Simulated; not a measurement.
## λ, α²F and ρ(T) of OsRu in the Bh ordering

Question: is the lattice of OsRu in the Bh ordering stable, and if so, what are its coupling constant and resistivity?

Main program and level: unnamed code; DFT PBEsol, scalar-relativistic, plane waves, PAW, in the first sound run; inputs show where later runs differ.

The structure was built from a prototype and need not be the compound's stable phase.

**1. The starting structure**

The structure is hexagonal, space group P-6m2 (No. 187). Conventional cell: a = 2.691 Å, b = 2.691 Å, c = 4.395 Å, α = 90.00°, β = 90.00°, γ = 120.00°. Os has 6 Os at 2.69 Å and 6 Ru at 2.69 Å nearest. Ru has 6 Ru at 2.69 Å and 6 Os at 2.69 Å nearest. Farther neighbours are not listed.

**2. A first look on a coarse mesh**

A single point on a coarse mesh shows the starting pressure, whether the crystal is a metal and what a step costs.

Contents of input.yaml:

```yaml
crystal:
  lattice:
    - [2.69121, 0.0, 0.0]
    - [-1.34561, 2.33066, 0.0]
    - [0.0, 0.0, 4.39475]
  atoms:
    - { symbol: Os, position: [0.33333333, 0.66666667, 0.25] }
    - { symbol: Ru, position: [0.66666667, 0.33333333, 0.75] }
kpoints:
  mp_grid: { grid: [9, 9, 4] }
hamiltonian:
  xc: pbesol
scf:
  occupations: { method: gaussian, width: 0.1 }
output:
  forces: true
  stress: true
  eigenvalues: true
```

The run is started by

```console
> dft run input.yaml --threads 4 --pin off --max-ram 8192MiB --backend cpu --events-out ev --progress --plain --runs-dir out
```

Numbers of over 12 decimals in the logs are rounded to 6 here.

The log of the run:

```text
[the first part of the log is left out]
E sigma→0 (E₀):  -17067.534295 eV
Entropy (-TS):   -0.008946 eV (-4.473 meV/atom)
Fermi energy:    24.756520 eV
--- Per-component energies (eV) ---
  E_band       = -122.451779
  E_kinetic    = 1075.505610
  E_local      = -2042.649967  (includes V_loc(G=0)·N_el)
  E_nonlocal   = 345.823095
  E_hartree    = 727.712288
  E_xc         = -454.764062
  E_vxc        = -522.530740  (∫ρ·V_xc dr)
  E_paw        = -12279.102531  (= ΣΔE_a)
  E_vpaw       = -434.022713  (= ΣTr[D̂ρ^β])
  E_aug_tail   = -0.000275  (compensation charges beyond the density's cutoff)
  E_ewald      = -4440.555208
  E_core_change = 0.501229  (= ΣΔE_core)
  E_smearing   = -0.008946  (= −TS)
  E_closure    = -0.000000  (closes the sum)
  Σ components = -17067.538768   (vs F -17067.538768, Δ=0.00e0)
--- Forces (eV/Å), atoms counted from 1 ---
  atom   1  Os    -0.00000000     0.00000000    -0.00000000
  atom   2  Ru    -0.00000000     0.00000000     0.00000000
  max |Σ_I F_I| component: 3.70e-17 eV/Å
--- Stress (GPa, compression-positive) ---
        2.116596       0.000000       0.000000
        0.000000       2.116596      -0.000000
        0.000000      -0.000000     -18.075331
  P = ⅓ Tr σ = -4.6140 GPa (-46.140 kbar)
--- Band table (eV; the first three rows and the last of 36) ---
  k-point 0: bands = ["-61.8784", "-48.4303", "-21.4103", "-20.8434", "-20.8434", "-18.3896", "-17.9889", "-17.9889", "14.8015", "17.7893", "21.6713", "21.8079", "21.8079", "22.5154", "22.5154", "23.3987", "23.3987", "24.8641", "26.1113", "26.1113"]
  k-point 1: bands = ["-61.8783", "-48.4308", "-21.3666", "-20.8427", "-20.8427", "-18.4476", "-17.9900", "-17.9900", "15.3695", "17.9856", "21.3815", "21.6228", "21.6228", "22.2068", "22.2068", "23.1047", "24.1032", "24.1032", "26.0496", "26.0496"]
  k-point 2: bands = ["-61.8782", "-48.4313", "-21.3212", "-20.8418", "-20.8418", "-18.5072", "-17.9911", "-17.9911", "16.1357", "18.2164", "21.1941", "21.3354", "21.6067", "21.6067", "21.8385", "21.8385", "25.0557", "25.0557", "25.6191", "25.6191"]
  k-point 35: bands = ["-61.7975", "-48.3020", "-21.4817", "-21.4498", "-21.2131", "-18.5393", "-18.5044", "-18.3346", "19.3684", "19.3849", "20.0631", "20.1017", "21.3316", "21.7243", "23.2115", "23.3304", "25.9608", "26.3104", "32.6992", "33.3919"]
```

Run time: 0.61 s. Hardware: 4 threads of Intel Xeon Platinum 8488C (Sapphire Rapids), shared host; peak memory 0.37 GiB; 1.6 s of CPU time.

Numbers from this step:

| Item | Value |
| --- | --- |
| pressure | -4.614 GPa |
| volume per atom | 13.78 Å³ |
| metallic on mesh | yes |
| gap on the k-mesh | 0 eV |

The start is at -4.6 GPa on this mesh and has no gap.

**3. Relaxation**

The structure is brought to rest under this functional.

Changes to input.yaml since step 2:

```diff
@@ -9,3 +9,3 @@
 kpoints:
-  mp_grid: { grid: [9, 9, 4] }
+  mp_grid: { grid: [12, 12, 8] }
 hamiltonian:
@@ -18 +18,6 @@
   eigenvalues: true
+relax:
+  adjacent_minimum: "off"
+  f_tol: 0.005
+  max_steps: 80
+  cell: { stress_tol: 0.05 }
```

The log of the run:

```text
[...]
Crystal: 2 atoms, lattice volume = 27.565 Å³
Basis set: ecut = 420 eV, 549 PW (Γ), exchange–correlation on 36×36×60 points (8 copies of the dense FFT grid, shifted against one another)
Bands: 20, of which v1, the nominal top of the filled ones, is band 16 counted from 1 (15 counted from 0)
Symmetry: 12 space group operations
[...]
k-points: 95 of 1152 (time reversal used)
[...]
SCF iter   1: F=—  HF=-17067.567229 eV  |F-HF|=—  |Δ(HF+E_count)|=         —  Δρ=1.63e-2  dr2=1.10e-1  ethr=1.77e-3  ⟨swp⟩=4.4  Hψ=7348  notcnv=0
[...]
SCF iter   6: F=-17067.556911 eV  HF=-17067.556911 eV  |F-HF|=9.66e-9  |Δ(HF+E_count)|=   2.00e-7  Δρ=1.23e-5  dr2=2.19e-8  ethr=3.13e-10  ⟨swp⟩=6.4  Hψ=8762  notcnv=0
SCF 1 converged in 6 iterations: F = -17067.556911 eV  dr2 = 2.19e-8
[...]
relax step   1: F+E_penalty+E_count = -17067.55691136 eV  Δ(F+E_penalty+E_count) = +0.000e0 eV  max|allowed force component| = 1.850e-17 eV/Å  Δτ_max = 0.0000 Å  P = -4.851 GPa  Ω = 27.565 Å³  (6 SCF iters, dr2 threshold 1.00e-7 eV, accepted)
Crystal: 2 atoms, lattice volume = 26.709 Å³
Basis set: ecut = 420 eV, 535 PW (Γ), exchange–correlation on 36×36×60 points (8 copies of the dense FFT grid, shifted against one another)
[...]
iter 1 solved again at ethr=9.92e-5 eV; its pass at ethr=3.10e-3 eV (dr2=3.17e-2 eV) is discarded
[...]
SCF iter   6: F=-17067.558794 eV  HF=-17067.558794 eV  |F-HF|=2.91e-10  |Δ(HF+E_count)|=   1.08e-8  Δρ=2.74e-6  dr2=7.81e-10  ethr=1.28e-10  ⟨swp⟩=2.1  Hψ=6410  notcnv=0
SCF 2 converged in 6 iterations: F = -17067.558794 eV  dr2 = 7.81e-10
relax step   2: F+E_penalty+E_count = -17067.55879436 eV  Δ(F+E_penalty+E_count) = -1.883e-3 eV  max|allowed force component| = 4.626e-17 eV/Å  Δτ_max = 0.0000 Å  P = +8.303 GPa  Ω = 26.709 Å³  energy of the carried Pulay correction = +3.314e-4 eV  (6 SCF iters, dr2 threshold 2.00e-7 eV, accepted)
Crystal: 2 atoms, lattice volume = 27.337 Å³
Basis set: ecut = 420 eV, 537 PW (Γ), exchange–correlation on 36×36×60 points (8 copies of the dense FFT grid, shifted against one another)
[...]
SCF iter   6: F=-17067.595628 eV  HF=-17067.595628 eV  |F-HF|=8.00e-11  |Δ(HF+E_count)|=   2.33e-9  Δρ=1.66e-6  dr2=2.87e-10  ethr=4.48e-11  ⟨swp⟩=1.9  Hψ=6116  notcnv=0
SCF 3 converged in 6 iterations: F = -17067.595628 eV  dr2 = 2.87e-10
relax step   3: F+E_penalty+E_count = -17067.59562761 eV  Δ(F+E_penalty+E_count) = -3.683e-2 eV  max|allowed force component| = 1.527e-16 eV/Å  Δτ_max = 0.0000 Å  P = -1.825 GPa  Ω = 27.337 Å³  energy of the carried Pulay correction = +9.074e-5 eV  (6 SCF iters, dr2 threshold 2.00e-7 eV, accepted)
[...]
relax step   4: F+E_penalty+E_count = -17067.59634229 eV  Δ(F+E_penalty+E_count) = -7.147e-4 eV  max|allowed force component| = 5.551e-17 eV/Å  Δτ_max = 0.0000 Å  P = +0.458 GPa  Ω = 27.176 Å³  energy of the carried Pulay correction = +1.504e-4 eV  (6 SCF iters, dr2 threshold 2.00e-7 eV, accepted)
[...]
relax step   5: F+E_penalty+E_count = -17067.59644827 eV  Δ(F+E_penalty+E_count) = -1.060e-4 eV  max|allowed force component| = 6.476e-17 eV/Å  Δτ_max = 0.0000 Å  P = -0.004 GPa  Ω = 27.209 Å³  energy of the carried Pulay correction = +1.384e-4 eV  (6 SCF iters, dr2 threshold 2.00e-7 eV, accepted)
Basis set: ecut = 420 eV, 537 PW (Γ), exchange–correlation on 40×40×60 points (8 copies of the dense FFT grid, shifted against one another)
[...]
SCF iter   6: F=-17067.596269 eV  HF=-17067.596269 eV  |F-HF|=1.46e-11  |Δ(HF+E_count)|=  7.28e-12  Δρ=1.47e-8  dr2=1.03e-14  ethr=1.00e-12  ⟨swp⟩=4.0  Hψ=7818  notcnv=0
SCF 6 converged in 6 iterations: F = -17067.596269 eV  dr2 = 1.03e-14
relax step   6: F+E_penalty+E_count = -17067.59626867 eV  Δ(F+E_penalty+E_count) = +1.796e-4 eV  max|allowed force component| = 5.551e-17 eV/Å  Δτ_max = 0.0000 Å  P = +0.006 GPa  Ω = 27.209 Å³  stress off target by 9.94e-3 GPa  SCF on the basis re-selected at this cell (its energy is not comparable with the rows above)  (6 SCF iters)
basis re-selected at this cell: Δ(F+E_penalty+E_count) = +1.796e-4 eV, ΔP = +0.009 GPa vs the last step (what re-selecting the basis moved, of the pressure what is left beyond the Pulay correction that the steps carried, after the strain that the cell walked since its last selection, with what the two solves' SCF thresholds leave and, on support functions, any second-order correction that the steps lacked; it is no measure of the basis error at this ecutwfc). The dense FFT grid was sized anew with the basis: this SCF ran on 20×20×30 points, the steps before it on 18×18×30, so part of this shift can come from that change (see relax.cell in the input reference). [rest of the remark cut]
SCF converged after 6 iterations
Free energy (F): -17067.596269 eV
[...]
Internal energy: -17067.590455 eV  (E = F + TS)
E sigma→0 (E₀):  -17067.593362 eV
Entropy (-TS):   -0.005814 eV (-2.907 meV/atom)
Fermi energy:    25.030444 eV
[...]
--- Stress (GPa, compression-positive) ---
        0.003483      -0.000000       0.000000
       -0.000000       0.003483       0.000000
        0.000000       0.000000       0.009938
  P = ⅓ Tr σ = 0.0056 GPa (0.056 kbar)
--- Band table (eV; the first three rows and the last of 95) ---
  k-point 0: bands = [... 12 lower, 22.3493, 22.9109, 22.9109, 23.4985, 23.4985, 25.6307, 26.5254, 26.5254]
  k-point 1: bands = [... 12 lower, 22.2480, 22.7958, 22.7958, 23.7649, 23.7649, 25.0369, 26.5432, 26.5432]
  k-point 2: bands = [... 12 lower, 21.9935, 22.5196, 22.5196, 23.7460, 24.3617, 24.3617, 26.5149, 26.5149]
  k-point 94: bands = [... 12 lower, 21.7077, 22.0587, 23.6486, 23.7545, 26.3134, 26.6594, 33.0624, 33.9590]
--- Relaxed structure (5 steps of the walk, 5 accepted, 1 SCFs on fresh bases) ---
  F+E_penalty+E_count = -17067.59626867 eV   max|allowed force component| = 5.551e-17 eV/Å   (the final SCF, on the basis selected at the relaxed cell)
  cell:  # Å, volume = 27.2088 Å³
    - [2.708544, 2.9053428417640934e-6, -9.501237833198316e-19]
    - [-1.354275, 2.345667, 4.750627742768583e-19]
    - [-1.5515523191634202e-18, 0, 4.282596]
  atoms:
    - { symbol: Os, position: [0.333333, 0.666667, 0.25] }
    - { symbol: Ru, position: [0.666667, 0.333333, 0.75] }
```

It took 6.4 s on 4 threads; peak memory 0.45 GiB.

The steps of the relaxation:

| step | energy less that of the first step (eV) | largest force component (eV/Å) | pressure (GPa) | volume (Å³) |
| --- | --- | --- | --- | --- |
| 1 | 0.0000 | 0.0000 | -4.85 | 27.57 |
| 2 | -0.0019 | 0.0000 | 8.30 | 26.71 |
| 3 | -0.0387 | 0.0000 | -1.83 | 27.34 |
| 4 | -0.0394 | 0.0000 | 0.46 | 27.18 |
| 5 | -0.0395 | 0.0000 | 0.00 | 27.21 |
| 6* | -0.0394 | 0.0000 | 0.01 | 27.21 |

Relaxation steps marked * repeat the geometry before them on a plane-wave basis chosen anew for their cell, so energy and pressure can jump there.

Forces are held to the 12 operations that the run works with; a distortion that breaks them can't arise in this run.

| conventional cell, symmetrised | before | after | change |
| --- | --- | --- | --- |
| a (Å) | 2.691 | 2.709 | +0.6 % |
| b (Å) | 2.691 | 2.709 | +0.6 % |
| c (Å) | 4.395 | 4.283 | -2.6 % |
| volume (Å³/atom) | 13.78 | 13.60 | -1.3 % |

The relaxed structure:

```xyz
2
Lattice="2.7085 0.0000 0.0000 -1.3543 2.3457 0.0000 0.0000 0.0000 4.2826" Properties=species:S:1:pos:R:3 pbc="T T T"
Os    0.0000    1.5638    1.0706
Ru    1.3543    0.7819    3.2119
```

Numbers from this step:

```yaml
pressure: 0.005635 GPa
volume_per_atom: 13.60 Å³
```

The largest force is now zero by symmetry and the largest stress component 0.0099 GPa.

**4. Relaxing tightly for phonons**

No force is left; the cell is relaxed once more with another smearing and tight thresholds.

Contents of input.yaml:

```yaml
crystal:
  lattice:
    - [2.7085443466, 2.9053e-06, 0.0]
    - [-1.3542746894, 2.3456667588, 0.0]
    - [0.0, 0.0, 4.2825957206]
  atoms:
    - { symbol: Os, position: [0.3333333333, 0.6666666667, 0.25] }
    - { symbol: Ru, position: [0.6666666667, 0.3333333333, 0.75] }
kpoints:
  mp_grid: { grid: [12, 12, 8] }
hamiltonian:
  xc: pbesol
scf:
  occupations: { method: methfessel_paxton, width: 0.2 }
output:
  forces: true
  stress: true
  eigenvalues: true
  write_density: true
  write_potential: true
  elf: true
  volumetric_format: npy
relax:
  adjacent_minimum: "off"
  f_tol: 0.001
  max_steps: 60
  cell: { stress_tol: 0.01 }
```

The log of the run:

```text
[the first part of the log is left out]
  E_xc         = -455.280770
  E_vxc        = -523.215720  (∫ρ·V_xc dr)
  E_paw        = -12279.254661  (= ΣΔE_a)
  E_vpaw       = -434.232623  (= ΣTr[D̂ρ^β])
  E_aug_tail   = -0.000277  (compensation charges beyond the density's cutoff)
  E_ewald      = -4459.260308
  E_core_change = 0.501229  (= ΣΔE_core)
  E_smearing   = 0.001014  (= −TS)
  E_closure    = 0.000000  (closes the sum)
  Σ components = -17067.592827   (vs F -17067.592827, Δ=0.00e0)
[...]
--- Stress (GPa, compression-positive) ---
        0.000157       0.000000       0.000000
        0.000000       0.000157       0.000000
        0.000000       0.000000      -0.000199
  P = ⅓ Tr σ = 0.0000 GPa (0.000 kbar)
--- Band table (eV; the first three rows and the last of 95) ---
[...]
--- Relaxed structure (3 steps of the walk, 2 accepted, 1 SCFs on fresh bases) ---
[...]
cell:  # Å, volume = 27.2071 Å³
    - [2.708482, 2.9052542024546844e-6, 0.0]
    - [-1.354244, 2.345613, 0.0]
    - [0.0, 0.0, 4.282519]
  atoms:
    - { symbol: Os, position: [0.333333, 0.666667, 0.250000] }
    - { symbol: Ru, position: [0.666667, 0.333333, 0.750000] }
```

The job ended after 4 s (4 threads; peak memory 0.47 GiB).

Little changed from the start: no atom moved by 0.005 Å and no cell edge by 0.1 %.

This step gave:

| Property | Result |
| --- | --- |
| pressure | 3.80e-5 GPa |

Valence density in the ac plane at fractional y = 0.333, with atoms of Ru within 0.2 Å of it. It is the smooth field of the valence electrons, not physical close to the nuclei.

Values in e/Å³, 22 rows by 14 columns:
```
 0.4  0.3  0.3  0.3  0.4  0.4  0.6  0.8  1.0  1.2  1.1  0.9  0.7  0.5
 0.5  0.4  0.3  0.3  0.4  0.5  0.9  1.7  2.6  3.2  3.1  2.3  1.4  0.8
 0.6  0.4  0.3  0.3  0.5  0.8  1.8  3.6  5.4  6.4  6.2  4.9  2.9  1.4
 0.9  0.5  0.4  0.4  0.6  1.2  2.9  5.7  8.0  9.0  8.8  7.4  4.7  2.2
 1.1  0.5  0.4  0.4  0.6  1.5  3.8  6.9  9.3 10.0  9.9  8.7  5.9  2.8
 1.1  0.5  0.4  0.4  0.6  1.5  3.8  6.9  9.3 10.0  9.9  8.7  5.9  2.8
 0.9  0.5  0.4  0.4  0.6  1.2  2.9  5.7  8.0  9.0  8.8  7.4  4.7  2.2
 0.6  0.4  0.3  0.3  0.5  0.8  1.8  3.6  5.4  6.4  6.2  4.9  2.9  1.4
 0.5  0.4  0.3  0.3  0.4  0.5  0.9  1.7  2.6  3.2  3.1  2.3  1.4  0.8
 0.4  0.3  0.3  0.3  0.4  0.4  0.6  0.8  1.0  1.2  1.1  0.9  0.7  0.5
 0.4  0.4  0.3  0.4  0.4  0.4  0.4  0.5  0.5  0.6  0.5  0.5  0.5  0.4
 0.4  0.4  0.4  0.4  0.4  0.4  0.4  0.4  0.4  0.4  0.4  0.4  0.4  0.4
 0.5  0.6  0.6  0.6  0.6  0.5  0.4  0.4  0.4  0.4  0.4  0.4  0.4  0.5
 0.7  0.9  1.1  1.0  0.9  0.7  0.5  0.4  0.4  0.4  0.4  0.4  0.4  0.5
 1.0  1.3  1.6  1.6  1.3  0.9  0.6  0.5  0.4  0.4  0.4  0.4  0.5  0.7
 1.1  1.7  2.1  2.0  1.6  1.1  0.7  0.5  0.4  0.4  0.4  0.4  0.5  0.7
 1.1  1.7  2.1  2.0  1.6  1.1  0.7  0.5  0.4  0.4  0.4  0.4  0.5  0.7
 1.0  1.3  1.6  1.6  1.3  0.9  0.6  0.5  0.4  0.4  0.4  0.4  0.5  0.7
 0.7  0.9  1.1  1.0  0.9  0.7  0.5  0.4  0.4  0.4  0.4  0.4  0.4  0.5
 0.5  0.6  0.6  0.6  0.6  0.5  0.4  0.4  0.4  0.4  0.4  0.4  0.4  0.5
 0.4  0.4  0.4  0.4  0.4  0.4  0.4  0.4  0.4  0.4  0.4  0.4  0.4  0.4
 0.4  0.4  0.3  0.4  0.4  0.4  0.4  0.5  0.5  0.6  0.5  0.5  0.5  0.4
```
Columns run along a (2.7 Å), rows up along c (4.3 Å). Atoms in or near the plane, at fractional coordinates: Ru at (0.67, 0.75).

Electrostatic potential energy in the ac plane at fractional y = 0.333, with atoms of Ru within 0.2 Å of it. With pseudopotentials it is smooth inside the atoms' cores, unlike the true potential.

Values in eV, 22 rows by 14 columns:
```
 23  24  25  25  24  22  19  14   7   3   4   9  16  20
 20  24  25  25  23  19  10  -5 -19 -26 -25 -15   0  14
 16  22  24  24  21  12  -6 -30 -48 -57 -55 -43 -22   1
 11  20  23  23  18   4 -22 -50 -71 -79 -79 -65 -41 -13
  6  19  23  22  16  -1 -32 -61 -79 -79 -79 -78 -52 -21
  6  19  23  22  16  -1 -32 -61 -79 -79 -79 -78 -52 -21
 11  20  23  23  18   4 -22 -50 -71 -79 -79 -65 -41 -13
 16  22  24  24  21  12  -6 -30 -48 -57 -55 -43 -22   1
 20  24  25  25  23  19  10  -5 -19 -26 -25 -15   0  14
 23  24  25  25  24  22  19  14   7   4   4   9  16  20
 23  24  24  24  24  23  22  21  19  18  19  20  21  23
 22  21  20  20  21  22  23  23  23  23  23  23  23  23
 19  15  13  14  16  19  22  24  25  25  25  24  23  21
 13   7   4   5   8  14  19  23  24  25  25  24  22  18
  7   0  -4  -3   1   8  16  21  24  25  25  23  20  15
  3  -4  -8  -7  -3   5  14  20  23  24  24  23  19  12
  3  -4  -8  -7  -3   5  14  20  23  24  24  23  19  12
  7   0  -4  -3   1   8  16  21  24  25  25  23  20  15
 13   7   4   5   8  14  19  22  24  25  25  24  22  18
 19  15  13  14  16  19  22  24  25  25  25  24  23  21
 22  21  20  20  21  22  23  23  23  23  23  23  23  23
 23  24  24  24  24  23  22  21  19  18  19  20  21  23
```
Columns run along a (2.7 Å; values clipped at the 3rd and 97th percentile), rows up along c (4.3 Å). Atoms in or near the plane, at fractional coordinates: Ru at (0.67, 0.75).

ELF in the ac plane at fractional y = 0.333, with atoms of Ru within 0.2 Å of it. It is the smooth field of the valence electrons, not physical close to the nuclei.

Values, 22 rows by 14 columns:
```
0.28 0.32 0.32 0.32 0.31 0.27 0.25 0.27 0.31 0.34 0.33 0.29 0.26 0.25
0.24 0.27 0.31 0.30 0.26 0.24 0.31 0.44 0.54 0.58 0.57 0.51 0.40 0.28
0.25 0.25 0.30 0.28 0.23 0.28 0.46 0.62 0.67 0.67 0.67 0.66 0.57 0.40
0.30 0.24 0.29 0.28 0.24 0.36 0.57 0.67 0.63 0.53 0.56 0.66 0.66 0.51
0.35 0.25 0.30 0.28 0.26 0.42 0.62 0.66 0.49 0.27 0.32 0.57 0.67 0.56
0.35 0.25 0.30 0.28 0.26 0.42 0.62 0.66 0.49 0.27 0.32 0.57 0.67 0.56
0.30 0.24 0.29 0.28 0.24 0.36 0.57 0.67 0.63 0.53 0.56 0.66 0.66 0.51
0.25 0.25 0.30 0.28 0.23 0.28 0.46 0.62 0.67 0.67 0.67 0.66 0.57 0.40
0.24 0.27 0.31 0.30 0.26 0.24 0.31 0.44 0.54 0.58 0.57 0.51 0.40 0.28
0.28 0.32 0.32 0.32 0.31 0.27 0.25 0.27 0.31 0.34 0.33 0.29 0.26 0.25
0.33 0.32 0.29 0.30 0.32 0.33 0.30 0.26 0.23 0.21 0.21 0.23 0.27 0.32
0.31 0.27 0.25 0.25 0.28 0.33 0.35 0.33 0.30 0.27 0.28 0.31 0.34 0.35
0.27 0.25 0.25 0.25 0.26 0.29 0.33 0.35 0.35 0.35 0.35 0.36 0.35 0.31
0.28 0.31 0.33 0.33 0.31 0.29 0.29 0.32 0.35 0.36 0.36 0.35 0.31 0.28
0.32 0.40 0.44 0.43 0.39 0.32 0.28 0.30 0.33 0.35 0.35 0.33 0.29 0.27
0.36 0.45 0.50 0.49 0.44 0.35 0.29 0.28 0.31 0.33 0.34 0.31 0.27 0.28
0.36 0.45 0.50 0.49 0.44 0.35 0.29 0.28 0.31 0.33 0.34 0.31 0.27 0.28
0.32 0.40 0.44 0.43 0.39 0.32 0.28 0.30 0.33 0.35 0.35 0.33 0.29 0.27
0.28 0.31 0.33 0.33 0.31 0.29 0.29 0.32 0.35 0.36 0.36 0.35 0.31 0.28
0.27 0.25 0.25 0.25 0.26 0.29 0.33 0.35 0.35 0.35 0.35 0.36 0.35 0.31
0.31 0.27 0.25 0.25 0.28 0.33 0.35 0.33 0.30 0.27 0.28 0.31 0.34 0.35
0.33 0.32 0.29 0.30 0.32 0.33 0.30 0.26 0.23 0.21 0.21 0.23 0.27 0.32
```
Columns run along a (2.7 Å), rows up along c (4.3 Å). Atoms in or near the plane, at fractional coordinates: Ru at (0.67, 0.75).

The largest force is now zero by symmetry and the largest stress component 2.0e-4 GPa, small enough for phonons.

(Part 1 of 3 ends here.)

[Logs are printed without paths, hosts, clocks, repeated set-up lines and the standing remarks that a program may print on its own settings, such as how far it seeks lower states.]

[Hosts, paths, dates, database ids (printed as entryN), source tags and the programs' standing remarks are cut or masked in the printed files.]
